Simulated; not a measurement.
# Tl chain started as a strip of triangles: period, moment and channels by functional, part 2 of 4

Aim: how far do the period, the moment and the conductance of the Tl chain started as a strip of triangles depend on the functional, the datasets and spin-orbit coupling, and at what cost?

DFT PBE, plane waves, PAW; relaxation of a chain's period (the session's first sound run).

So far. Step 2 (Relaxing the period, level PBE, cutoff 420 eV): The cell's length comes to 3.057 Å with no moment.

**3. The perfect wire, level PBE, cutoff 420 eV**

This step: DFT PBE, plane waves, PAW; channels and complex bands of a perfect chain.

At the relaxed period the Bloch states of the perfect chain are found at each energy: those that move forward count the open channels, and those that decay describe how a disturbance dies away inside the wire itself. An energy step of 0.035 eV is under the 0.039 eV that the program asks for its thermal average at 300 K.

File input.yaml:

```yaml
crystal:
  lattice:
    - [9.0, 0.0, 0.0]
    - [0.0, 7.5, 0.0]
    - [0.0, 0.0, 3.0572160622]
  atoms:
    - { symbol: Tl, position: [0.324278319, 0.5, 0.0] }
    - { symbol: Tl, position: [0.675721681, 0.5, 0.5] }
kpoints:
  mp_grid: { grid: [1, 1, 27] }
  band_path: { path: ["Γ", Z], npoints: 60 }
scf:
  occupations: { method: fermi_dirac, width: 0.05 }
hamiltonian:
  xc: pbe
output:
  transmission:
    e_range: [-2, 2]
    de: 0.035
    kmesh: [1, 1]
    reduced_basis: true
    leads: [[0, 0]]
  dos: { projected: true, e_range: [-6, 4] }
  write_potential: true
  write_density: true
  volumetric_format: npy
  elf: true
```

Command:

```bash
dft run input.yaml --threads 4 --pin off --max-ram 8192MiB --backend cpu --events-out ev --progress --plain --runs-dir out
```

Numbers of over 12 decimals in the logs are rounded to 6 here.

Log:

```text
[...]
Crystal: 2 atoms, lattice volume = 206.362 Å³
Basis set: ecut = 420 eV, 4017 PW (Γ)
Bands: 17, of which v1, the nominal top of the filled ones, is band 13 counted from 1 (12 counted from 0)
Symmetry: 8 space group operations
[...]
k-points: 14 of 27
[...]
SCF iter   1: F=—  HF=-22887.249405 eV  |F-HF|=—  |Δ(HF+E_count)|=         —  Δρ=1.58e-3  dr2=1.19e-2  ethr=1.77e-3  ⟨swp⟩=6.0  Hψ=1219  notcnv=0
[...]
SCF iter   6: F=-22887.249449 eV  HF=-22887.249449 eV  |F-HF|=4.15e-9  |Δ(HF+E_count)|=   1.14e-8  Δρ=6.17e-6  dr2=8.96e-8  ethr=3.85e-10  ⟨swp⟩=1.2  Hψ=753  notcnv=0
SCF 1 converged in 6 iterations: F = -22887.249449 eV  dr2 = 8.96e-8
[...]
NSCF: frozen V_eff on 61 k-points
transmission: 4 of 24 steps passed
transmission: 8 of 24 steps passed
[...]
transmission: 24 of 24 steps passed
WARN: The output density's exchange-correlation potential varies sharply where the density is thin. Do not read a vacuum level from v_tot or v_xc, or from such a field of the output density. On a cell that repeats whose density bears no net charge and no dipole along the vacuum's axis use v_es (v_loc + v_h of the components); under efield.dipole_correction with no amplitude use v_es + v_field, which holds any externa [...]
SCF converged after 6 iterations
Free energy (F): -22887.249449 eV
[...]
Internal energy: -22887.235095 eV  (E = F + TS)
E sigma→0 (E₀):  -22887.242272 eV
Entropy (-TS):   -0.014354 eV (-7.177 meV/atom)
Fermi energy:    0.347081 eV
[...]
--- Band table (eV; the first three rows and the last of 14) ---
  k-point 0: bands = [... 9 lower, -10.8901, -7.5618, -6.0682, -0.4901, -0.0300, 1.4163, 2.9831, 3.7129]
  k-point 1: bands = [... 9 lower, -10.8977, -7.5407, -6.0489, -0.4613, -0.0026, 1.4436, 3.0044, 3.7351]
  k-point 2: bands = [... 9 lower, -10.9199, -7.4768, -5.9906, -0.3752, 0.0792, 1.5249, 3.0681, 3.8005]
  k-point 13: bands = [... 9 lower, -10.7472, -3.6020, -3.2571, -0.5683, -0.2288, 3.6130, 3.6982, 3.8814]
--- Transmission ---
  basis      : 595 plane waves across, 4 finite elements along
  points     : 1, standing for a mesh of 1 x 1
  filling    : by the input's occupations and mesh, since the crystals that have channels conduct as metals do. If one of these is a semiconductor, that mesh has misplaced its level
  energies   : 115 from -2.000000 to 1.990000 eV about the Fermi level, 0.035000 eV apart; the leads are filled to 0.000000 eV, and channels, transmission and decay are at -0.005000 eV
  crystal 0  : Tl2, at the sites [0, 0], period 3.0572 Å: whole cells are its period
    offset         : up to 0.0000 Å between an atom of the period and one for which it stands
    filled         : 7.7 meV over the level at which it is neutral
    channels       : 4.000000e0 a spin
    conductance    : 4.5915e14 S/m² at 300 K; may be off by some 0.0 % by where its bands' edges are placed, 0.0 % from the distance to neutral
```

It took 69 s on 4 threads of AMD EPYC 7R43, shared host; peak memory 0.73 GiB.

This step gave:

- energy at zero smearing: -22887.2423 eV
- channels at the energy nearest the Fermi level, one spin: 4
- conductance of the lead as this run defines it: 4.000 G₀
- band gap: 0 eV

The open channels of the lead, one spin by energy, zero at the Fermi level:

| energy (eV) | open channels of the lead, one spin |
| --- | --- |
| -2.00 | 0 |
| -1.90 | 0 |
| -1.79 | 0 |
| -1.69 | 0 |
| -1.58 | 0 |
| -1.48 | 0 |
| -1.37 | 0 |
| -1.23 | 0 |
| -1.12 | 0 |
| -1.02 | 0 |
| -0.92 | 2 |
| -0.81 | 3 |
| -0.70 | 3 |
| -0.60 | 3 |
| -0.49 | 3 |
| -0.39 | 3 |
| -0.28 | 4 |
| -0.18 | 4 |
| -0.07 | 4 |
| -0.01 | 4 |
| 0.07 | 4 |
| 0.17 | 4 |
| 0.28 | 4 |
| 0.38 | 4 |
| 0.48 | 4 |
| 0.59 | 4 |
| 0.69 | 4 |
| 0.80 | 4 |
| 0.91 | 4 |
| 1.01 | 4 |
| 1.11 | 5 |
| 1.22 | 5 |
| 1.36 | 5 |
| 1.47 | 3 |
| 1.57 | 3 |
| 1.68 | 3 |
| 1.78 | 3 |
| 1.89 | 3 |
| 1.99 | 3 |

The slowest values at each energy, most degenerate partners merged, listed up to 1.5 1/Å. Table of Im kz of the slowest decaying states by energy, zero at the Fermi level:

| energy (eV) | decay 1 (Å⁻¹) | decay 2 (Å⁻¹) | decay 3 (Å⁻¹) | decay 4 (Å⁻¹) |
| --- | --- | --- | --- | --- |
| -2.000 | 0.126 | 0.468 | 0.560 | 0.733 |
| -1.790 | 0.119 | 0.426 | 0.526 | 0.712 |
| -1.615 | 0.111 | 0.387 | 0.494 | 0.694 |
| -1.405 | 0.0962 | 0.333 | 0.453 | 0.671 |
| -1.195 | 0.0744 | 0.265 | 0.407 | 0.646 |
| -0.985 | 0.0340 | 0.172 | 0.353 | 0.620 |
| -0.810 | 0.299 | 0.596 | 0.860 | 0.971 |
| -0.600 | 0.216 | 0.565 | 0.845 | 0.941 |
| -0.390 | 0.052 | 0.532 | 0.829 | 0.910 |
| -0.215 | 0.502 | 0.815 | 0.883 | 1.06 |
| -0.005 | 0.462 | 0.797 | 0.850 | 1.04 |
| 0.205 | 0.417 | 0.778 | 0.815 | 1.02 |
| 0.415 | 0.365 | 0.757 | 0.779 | 0.993 |
| 0.590 | 0.314 | 0.740 | 0.748 | 0.973 |
| 0.800 | 0.237 | 0.708 | 0.717 | 0.947 |
| 1.010 | 0.112 | 0.666 | 0.693 | 0.921 |
| 1.185 | 0.629 | 0.671 | 0.898 | 0.947 |
| 1.395 | 0.00902 | 0.582 | 0.643 | 0.870 |
| 1.605 | 0.0431 | 0.530 | 0.613 | 0.841 |
| 1.815 | 0.0474 | 0.473 | 0.581 | 0.810 |

Electronic bands along the path, in eV, zero at the Fermi level:

| point | band 11 | band 12 | band 13 | band 14 | band 15 | band 16 | band 17 |
| --- | --- | --- | --- | --- | --- | --- | --- |
| Γ | -7.91 | -6.42 | -0.84 | -0.38 | 1.07 | 2.64 | 3.37 |
| halfway | -6.88 | -5.47 | 0.40 | 0.80 | 2.22 | 3.33 | 3.59 |
| Z | -3.74 | -3.74 | -0.79 | -0.79 | 3.42 | 3.42 | 3.61 |

The electronic bands as a text plot (rows in eV, shown from -7.9 to 3.0 only):

```
    2.7 |****************             **********       *****
    2.3 |                          ***** **     ********
    1.8 |                  ********        ** *****
    1.4 |       ***********              ***********
    0.9 |*******                    ********** ***  ***
    0.5 |                    ***********          *    ***
    0.0 |          ****************                ***    **
   -0.4 |********************                         ***   ****
   -0.9 |**********                                      ********
   -1.3 |
   -1.8 |
   -2.2 |
   -2.7 |
   -3.2 |
   -3.6 |                                              **********
   -4.1 |                                          ****     ****
   -4.5 |                                     *****      ***
   -5.0 |                               ******       ****
   -5.4 |                          *****          ***
   -5.9 |                **********           ****
   -6.3 |****************                *****
   -6.8 |                           *****
   -7.2 |                   ********
   -7.7 |*******************
         Γ                                                      Z
```

ELF in the ca plane at fractional y = 0.500, with atoms of Tl within 0.2 Å of it. It is the smooth field of the valence electrons, not physical close to the nuclei.

Values, 24 rows by 16 columns, each cell a mean:
```
0.08 0.08 0.08 0.09 0.09 0.09 0.10 0.10 0.10 0.10 0.10 0.09 0.09 0.09 0.08 0.08
0.11 0.12 0.13 0.14 0.15 0.17 0.18 0.19 0.19 0.19 0.18 0.17 0.15 0.14 0.13 0.12
0.16 0.17 0.19 0.23 0.26 0.29 0.31 0.32 0.33 0.32 0.31 0.29 0.26 0.23 0.19 0.17
0.21 0.22 0.26 0.31 0.35 0.37 0.39 0.39 0.39 0.39 0.39 0.37 0.35 0.31 0.26 0.22
0.25 0.27 0.32 0.36 0.38 0.39 0.39 0.40 0.40 0.40 0.39 0.39 0.38 0.36 0.32 0.27
0.27 0.29 0.34 0.36 0.39 0.41 0.40 0.37 0.35 0.37 0.40 0.41 0.39 0.36 0.34 0.29
0.27 0.30 0.33 0.38 0.40 0.32 0.17 0.08 0.06 0.08 0.17 0.32 0.40 0.38 0.33 0.30
0.27 0.29 0.33 0.39 0.37 0.19 0.04 0.01 0.03 0.01 0.04 0.19 0.37 0.39 0.33 0.29
0.25 0.28 0.32 0.37 0.40 0.31 0.16 0.07 0.05 0.07 0.16 0.31 0.40 0.37 0.32 0.28
0.23 0.25 0.29 0.32 0.36 0.39 0.38 0.35 0.34 0.35 0.38 0.39 0.36 0.32 0.29 0.25
0.20 0.21 0.23 0.26 0.28 0.30 0.32 0.34 0.34 0.34 0.32 0.30 0.28 0.26 0.23 0.21
0.21 0.21 0.20 0.20 0.20 0.21 0.23 0.24 0.24 0.24 0.23 0.21 0.20 0.20 0.20 0.21
0.29 0.29 0.28 0.26 0.24 0.22 0.20 0.20 0.20 0.20 0.20 0.22 0.24 0.26 0.28 0.29
0.38 0.38 0.37 0.35 0.32 0.30 0.26 0.23 0.22 0.23 0.26 0.30 0.32 0.35 0.37 0.38
0.18 0.21 0.29 0.38 0.39 0.35 0.31 0.27 0.24 0.27 0.31 0.35 0.39 0.38 0.29 0.21
0.02 0.01 0.06 0.22 0.38 0.39 0.32 0.28 0.26 0.28 0.32 0.39 0.38 0.22 0.06 0.01
0.01 0.02 0.07 0.24 0.39 0.39 0.33 0.29 0.27 0.29 0.33 0.39 0.39 0.24 0.07 0.02
0.21 0.24 0.32 0.39 0.40 0.36 0.33 0.30 0.27 0.30 0.33 0.36 0.40 0.39 0.32 0.24
0.41 0.41 0.41 0.39 0.38 0.36 0.33 0.28 0.26 0.28 0.33 0.36 0.38 0.39 0.41 0.41
0.40 0.40 0.39 0.39 0.37 0.34 0.29 0.25 0.23 0.25 0.29 0.34 0.37 0.39 0.39 0.40
0.37 0.37 0.36 0.34 0.31 0.27 0.23 0.19 0.18 0.19 0.23 0.27 0.31 0.34 0.36 0.37
0.26 0.26 0.25 0.23 0.20 0.18 0.15 0.14 0.14 0.14 0.15 0.18 0.20 0.23 0.25 0.26
0.13 0.13 0.13 0.12 0.11 0.11 0.10 0.10 0.10 0.10 0.10 0.11 0.11 0.12 0.13 0.13
0.08 0.08 0.08 0.08 0.08 0.08 0.08 0.08 0.08 0.08 0.08 0.08 0.08 0.08 0.08 0.08
```
Columns run along c (3.1 Å), rows up along a (9.0 Å). Atoms in or near the plane, at fractional coordinates: Tl at (0.00, 0.32), Tl at (0.50, 0.68).

Electrostatic potential energy in the ca plane at fractional y = 0.500, with atoms of Tl within 0.2 Å of it. With pseudopotentials it is smooth inside the atoms' cores, unlike the true potential.

Values in eV, 24 rows by 16 columns, each cell a mean:
```
  4   4   4   4   4   4   4   4   4   4   4   4   4   4   4   4
  4   4   4   4   4   4   4   4   4   4   4   4   4   4   4   4
  4   4   4   4   4   4   3   3   3   3   3   4   4   4   4   4
  4   4   3   3   2   2   1   1   1   1   1   2   2   3   3   4
  3   3   2   1  -1  -3  -5  -7  -8  -7  -5  -3  -1   1   2   3
  1   1  -1  -4 -10 -19 -28 -33 -35 -33 -28 -19 -10  -4  -1   1
  0  -1  -4 -11 -27 -41 -46 -46 -45 -46 -46 -41 -27 -11  -4  -1
 -1  -2  -6 -17 -37 -47 -46 -42 -39 -42 -46 -47 -37 -17  -6  -2
  0  -1  -4 -12 -28 -42 -46 -46 -45 -46 -46 -42 -28 -12  -4  -1
  1   1  -1  -4 -10 -20 -29 -35 -36 -35 -29 -20 -10  -4  -1   1
  2   2   1   0  -1  -3  -6  -8  -9  -8  -6  -3  -1   0   1   2
  2   2   2   2   1   1   1   0   0   0   1   1   1   2   2   2
 -3  -2  -2  -1   0   1   2   2   2   2   2   1   0  -1  -2  -2
-22 -21 -16 -10  -5  -2   0   1   2   1   0  -2  -5 -10 -16 -21
-45 -44 -42 -33 -19  -8  -3   0   0   0  -3  -8 -19 -33 -42 -44
-41 -43 -46 -46 -35 -16  -5  -2   0  -2  -5 -16 -35 -46 -46 -43
-42 -43 -46 -45 -34 -15  -5  -2   0  -2  -5 -15 -34 -45 -46 -43
-44 -43 -40 -31 -17  -7  -2   0   1   0  -2  -7 -17 -31 -40 -43
-19 -17 -13  -8  -4  -1   1   2   2   2   1  -1  -4  -8 -13 -17
 -2  -1  -1   0   1   2   3   3   3   3   3   2   1   0  -1  -1
  2   3   3   3   3   4   4   4   4   4   4   4   3   3   3   3
  4   4   4   4   4   4   4   4   4   4   4   4   4   4   4   4
  4   4   4   4   4   4   4   4   4   4   4   4   4   4   4   4
  4   4   4   4   4   4   4   4   4   4   4   4   4   4   4   4
```
Columns run along c (3.1 Å; values clipped at the 3rd and 97th percentile), rows up along a (9.0 Å). Atoms in or near the plane, at fractional coordinates: Tl at (0.00, 0.32), Tl at (0.50, 0.68).

Valence density in the ca plane at fractional y = 0.500, with atoms of Tl within 0.2 Å of it. It is the smooth field of the valence electrons, not physical close to the nuclei.

Values in e/Å³, 24 rows by 16 columns, each cell a mean:
```
0.0 0.0 0.0 0.0 0.0 0.0 0.0 0.0 0.0 0.0 0.0 0.0 0.0 0.0 0.0 0.0
0.0 0.0 0.0 0.0 0.0 0.0 0.0 0.0 0.0 0.0 0.0 0.0 0.0 0.0 0.0 0.0
0.0 0.0 0.0 0.0 0.0 0.0 0.0 0.0 0.0 0.0 0.0 0.0 0.0 0.0 0.0 0.0
0.0 0.0 0.0 0.1 0.1 0.1 0.1 0.1 0.1 0.1 0.1 0.1 0.1 0.1 0.0 0.0
0.1 0.1 0.1 0.1 0.2 0.3 0.4 0.4 0.5 0.4 0.4 0.3 0.2 0.1 0.1 0.1
0.1 0.1 0.2 0.3 0.5 0.9 1.3 1.7 1.9 1.7 1.3 0.9 0.5 0.3 0.2 0.1
0.2 0.2 0.3 0.6 1.2 2.2 3.5 4.8 5.4 4.8 3.5 2.2 1.2 0.6 0.3 0.2
0.2 0.3 0.4 0.8 1.7 3.2 5.3 7.6 8.7 7.6 5.3 3.2 1.7 0.8 0.4 0.3
0.2 0.2 0.3 0.6 1.2 2.3 3.6 5.0 5.6 5.0 3.6 2.3 1.2 0.6 0.3 0.2
0.1 0.2 0.2 0.3 0.5 0.9 1.4 1.8 1.9 1.8 1.4 0.9 0.5 0.3 0.2 0.2
0.1 0.1 0.1 0.2 0.2 0.3 0.4 0.5 0.5 0.5 0.4 0.3 0.2 0.2 0.1 0.1
0.1 0.1 0.1 0.1 0.1 0.1 0.1 0.1 0.1 0.1 0.1 0.1 0.1 0.1 0.1 0.1
0.3 0.3 0.2 0.2 0.1 0.1 0.1 0.1 0.1 0.1 0.1 0.1 0.1 0.2 0.2 0.3
1.0 1.0 0.8 0.5 0.3 0.2 0.2 0.1 0.1 0.1 0.2 0.2 0.3 0.5 0.8 1.0
3.6 3.3 2.5 1.6 0.9 0.5 0.3 0.2 0.2 0.2 0.3 0.5 0.9 1.6 2.5 3.3
7.9 6.9 4.9 2.9 1.5 0.8 0.4 0.3 0.2 0.3 0.4 0.8 1.5 2.9 4.9 6.9
7.5 6.6 4.7 2.8 1.5 0.7 0.4 0.2 0.2 0.2 0.4 0.7 1.5 2.8 4.7 6.6
3.3 3.0 2.2 1.4 0.8 0.4 0.3 0.2 0.2 0.2 0.3 0.4 0.8 1.4 2.2 3.0
0.9 0.8 0.7 0.5 0.3 0.2 0.1 0.1 0.1 0.1 0.1 0.2 0.3 0.5 0.7 0.8
0.2 0.2 0.2 0.1 0.1 0.1 0.1 0.1 0.0 0.1 0.1 0.1 0.1 0.1 0.2 0.2
0.1 0.1 0.1 0.0 0.0 0.0 0.0 0.0 0.0 0.0 0.0 0.0 0.0 0.0 0.1 0.1
0.0 0.0 0.0 0.0 0.0 0.0 0.0 0.0 0.0 0.0 0.0 0.0 0.0 0.0 0.0 0.0
0.0 0.0 0.0 0.0 0.0 0.0 0.0 0.0 0.0 0.0 0.0 0.0 0.0 0.0 0.0 0.0
0.0 0.0 0.0 0.0 0.0 0.0 0.0 0.0 0.0 0.0 0.0 0.0 0.0 0.0 0.0 0.0
```
Columns run along c (3.1 Å), rows up along a (9.0 Å). Atoms in or near the plane, at fractional coordinates: Tl at (0.00, 0.32), Tl at (0.50, 0.68).

By hand: the program gives 4.5915 × 10^14 S/m² over the cell's cross-section of 67.50 Å² = 6.750 × 10^-19 m², so one cell conducts 3.099 × 10^-4 S. Divided by G0 = 2e²/h = 7.748 × 10^-5 S this is 4.00 G0, a resistance of 3.23 kΩ.

At the computed energy nearest the Fermi level there are 4 channels a spin, and the thermal average gives 4.00 G₀.

**4. Relaxation of atoms and period, cutoff 500 eV**

This step: DFT r2SCAN, plane waves, PAW; relaxation of a chain's period.

The relaxation is repeated under another functional. r2SCAN also reads the kinetic-energy density; it often gives larger moments and wider gaps than PBE, at a higher cost. Against the first PBE run of this kind, the cutoff is 500 eV against 420.

File input.yaml:

```yaml
crystal:
  lattice:
    - [9.0, 0.0, 0.0]
    - [0.0, 7.5, 0.0]
    - [0.0, 0.0, 2.83765]
  atoms:
    - { symbol: Tl, position: [0.365311111, 0.5, 0.0], spin: 0.5 }
    - { symbol: Tl, position: [0.634688889, 0.5, 0.5], spin: 0.5 }
magnetization:
  spin_polarized: true
kpoints:
  mp_grid: { grid: [1, 1, 29] }
scf:
  occupations: { method: fermi_dirac, width: 0.05 }
hamiltonian:
  xc: r2scan
relax:
  cell: { fix: [a, b, alpha, beta, gamma] }
  max_steps: 60
```

Log:

```text
[...]
Crystal: 2 atoms, lattice volume = 191.541 Å³
Basis set: ecut = 500 eV, 4877 PW (Γ), exchange–correlation on 288×240×96 points (64 copies of the dense FFT grid, shifted against one another)
Bands: 18, of which v1, the nominal top of the filled ones, is band 13 counted from 1 (12 counted from 0)
Symmetry: 8 space group operations
[...]
0.000000       0.000000       0.000407
  P = ⅓ Tr σ = -0.2228 GPa (-2.228 kbar)
--- Relaxed structure (6 steps of the walk, 6 accepted, 1 SCFs on fresh bases) ---
[...]
cell:  # Å, volume = 201.1866 Å³
    - [9.0, 0.0, 0.0]
    - [0.0, 7.5, 0.0]
    - [0.0, 0.0, 2.980543]
  atoms:
    - { symbol: Tl, position: [0.330649, 0.5, 0.0] }
    - { symbol: Tl, position: [0.669351, 0.5, 0.500000] }
[key lines of the parts left out:]
SCF converged after 8 iterations
Magnetization: 0.0000 μB (13.0000 up, 13.0000 down)
Free energy (F): -22915.875057 eV
Fermi energy:    0.320837 eV
```

Run time: 97 s. Hardware: 4 threads; peak memory 1 GiB; 4 min of CPU time.

Step by step:

| step | energy less that of the first step (eV) | largest force component (eV/Å) | pressure (GPa) | volume (Å³) |
| --- | --- | --- | --- | --- |
| 1 | 0.0000 | 2.3850 | 2.94 | 191.54 |
| 2 | -0.5644 | 0.4836 | 0.83 | 194.52 |
| 3 | -0.6217 | 0.2309 | 0.28 | 197.56 |
| 4 | -0.6442 | 0.0213 | -0.20 | 200.56 |
| 5 | -0.6446 | 0.0089 | -0.23 | 201.43 |
| 6 | -0.6446 | 0.0010 | -0.22 | 201.19 |
| 7* | -0.6448 | 0.0009 | -0.22 | 201.19 |

Relaxation steps marked * repeat the geometry before them on a plane-wave basis chosen anew for their cell, so energy and pressure can jump there.

The run keeps the 8 symmetry operations that it works with, so distortions that break them were not tested.

| cell as run | before | after | change |
| --- | --- | --- | --- |
| c (Å) | 2.838 | 2.981 | +5.0 % |

The atoms that moved most (Å, along periodic axes as changes of fractional coordinates times the final cell, across vacuum about the mean position):

| atom | dx | dy | dz | length |
| --- | --- | --- | --- | --- |
| Tl1 | -0.312 | 0.000 | 0.000 | 0.312 |
| Tl2 | 0.312 | 0.000 | 0.000 | 0.312 |

The relaxed structure:

```
Tl
1.0
     9.00000    0.00000    0.00000
     0.00000    7.50000    0.00000
     0.00000    0.00000    2.98054
Tl
2
Direct
  0.33065 0.50000 0.00000
  0.66935 0.50000 0.50000
```

The cell's length comes to 2.981 Å, -2.5 % against the first run, with no moment.

The cell grew by 5.0 % in its periodic edges. From the first step to the last the energy fell by 0.645 eV, across changes of basis, and the largest move was 0.31 Å (Tl1 and 1 other atom alike).

**5. Bands of the perfect wire, level r2SCAN, cutoff 500 eV**

This step: DFT r2SCAN, plane waves, PAW; channels and complex bands of a perfect chain.

The channels are counted again under r2SCAN, at the period that it gave. Its window is narrower, to save time.

File input.yaml:

```yaml
crystal:
  lattice:
    - [9.0, 0.0, 0.0]
    - [0.0, 7.5, 0.0]
    - [0.0, 0.0, 2.9805426552]
  atoms:
    - { symbol: Tl, position: [0.330648865, 0.5, 0.0] }
    - { symbol: Tl, position: [0.669351135, 0.5, 0.5] }
kpoints:
  mp_grid: { grid: [1, 1, 27] }
  band_path: { path: ["Γ", Z], npoints: 60 }
scf:
  occupations: { method: fermi_dirac, width: 0.05 }
hamiltonian:
  xc: r2scan
output:
  transmission:
    e_range: [-0.7, 0.7]
    de: 0.035
    kmesh: [1, 1]
    reduced_basis: true
    leads: [[0, 0]]
  dos: { projected: true, e_range: [-6, 4] }
```

Log:

```text
[...]
Crystal: 2 atoms, lattice volume = 201.187 Å³
Basis set: ecut = 500 eV, 5149 PW (Γ), exchange–correlation on 288×240×96 points (64 copies of the dense FFT grid, shifted against one another)
Bands: 17, of which v1, the nominal top of the filled ones, is band 13 counted from 1 (12 counted from 0)
Symmetry: 8 space group operations
[...]
k-points: 14 of 27
[...]
k-point 13: bands = [... 9 lower, -11.2219, -3.6301, -3.1520, -0.7073, -0.2372, 3.9163, 4.0966, 4.2313]
--- Transmission ---
  basis      : 711 plane waves across, 5 finite elements along
  points     : 1, standing for a mesh of 1 x 1
[...]
crystal 0  : Tl2, at the sites [0, 0], period 2.9805 Å: whole cells are its period
[...]
filled         : 3.8 meV over the level at which it is neutral
    channels       : 4.000000e0 a spin
[...]
[key lines of the parts left out:]
SCF converged after 7 iterations
Free energy (F): -22915.878308 eV
Fermi energy:    0.302956 eV
```

The job ended after 49 s (4 threads; peak memory 1.1 GiB; 2.1 min of CPU time).

Open channels of the lead, one spin against energy, zero at the Fermi level:

| energy (eV) | open channels of the lead, one spin |
| --- | --- |
| -0.700 | 3 |
| -0.630 | 3 |
| -0.560 | 3 |
| -0.490 | 4 |
| -0.420 | 4 |
| -0.350 | 4 |
| -0.315 | 4 |
| -0.245 | 4 |
| -0.175 | 4 |
| -0.105 | 4 |
| -0.035 | 4 |
| 0.000 | 4 |
| 0.035 | 4 |
| 0.105 | 4 |
| 0.175 | 4 |
| 0.245 | 4 |
| 0.315 | 4 |
| 0.350 | 4 |
| 0.420 | 4 |
| 0.490 | 4 |
| 0.560 | 4 |
| 0.630 | 4 |
| 0.700 | 4 |

At the computed energy nearest the Fermi level there are 4 channels a spin, and the thermal average gives 4.00 G₀.

(Continued in part 3 of 4.)

[Logs are printed without paths, hosts, clocks, repeated set-up lines and the standing remarks that a program may print on its own settings, such as how far it seeks lower states.]

[Hosts, paths, dates, database ids (printed as entryN), source tags and the programs' standing remarks are cut or masked in the printed files.]
